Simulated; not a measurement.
System: TeWS (2H monolayer).

The cell holds 3 atoms: 1 W, 1 S and 1 Te. Cell: a = 3.329 Å, b = 3.329 Å, c = 30.000 Å, α = 90.0°, β = 90.0°, γ = 120.0°. Vacuum lies along c.

```
W S Te
1.0
     3.32926    0.00000    0.00000
    -1.66463    2.88322    0.00000
     0.00000    0.00000   30.00000
W S Te
1 1 1
Cartesian
  0.0000 1.9221 15.2156
  1.6646 0.9611 16.7038
  1.6646 0.9611 13.2962
```

The structure was relaxed with PBE-D3(BJ). At the settings of the band run the largest force is still 0.12 eV/Å. The runs that relaxed it are not among those shown. Spin-orbit coupling is left out unless a run names it.

Gaps computed with an electronic-structure code without a self-energy: PBE 1.35 eV.

**Question.** Estimate the G0W0@PBE gap with 6×6×1 mesh, 342 empty bands, screening to 65 eV, PAW set soft_1 files.

About 2.01 eV: on its mesh the run moves the gap from 1.37 eV by +0.66 eV, and the mesh misses the edges by 0.02 eV. Bands and cutoff are finite, so the gap is not at the basis limit. The miss can reach some tenths of an eV and take either sign; the mesh is an error of its own. The mesh in the plane is coarse for a sheet; gap and any exciton binding can still move on denser ones. The many-body steps are scalar-relativistic: spin-orbit coupling is not in them.

Run times and hardware (PBE, TeWS, 3 atoms, k-mesh 6×6×1, cutoff 420 eV), all on 4 threads of Arm Neoverse V2, shared host:

| run | empty bands | screening cutoff | frequencies | wall time |
| --- | --- | --- | --- | --- |
| SCF and bands | – | – | – | 4 s |
| G0W0 | 342 | 65 eV | contour deformation | 2.3 min |

[Paths, hosts, dates, memory and timing lines, banners, echoed tables and standing remarks are left out of the program output.]

[Logs are printed without paths, hosts, clocks, repeated set-up lines and the standing remarks that a program may print on its own settings, such as how far it seeks lower states.]

[Runs of the session that timed out or met a known fault of the program may be left out.]

[Cells called generated may have been cut or substituted from an entry of the Crystallography Open Database or the Materials Project.]

[Hosts, paths, dates, database ids (printed as entryN), source tags and the programs' standing remarks are cut or masked in the printed files.]
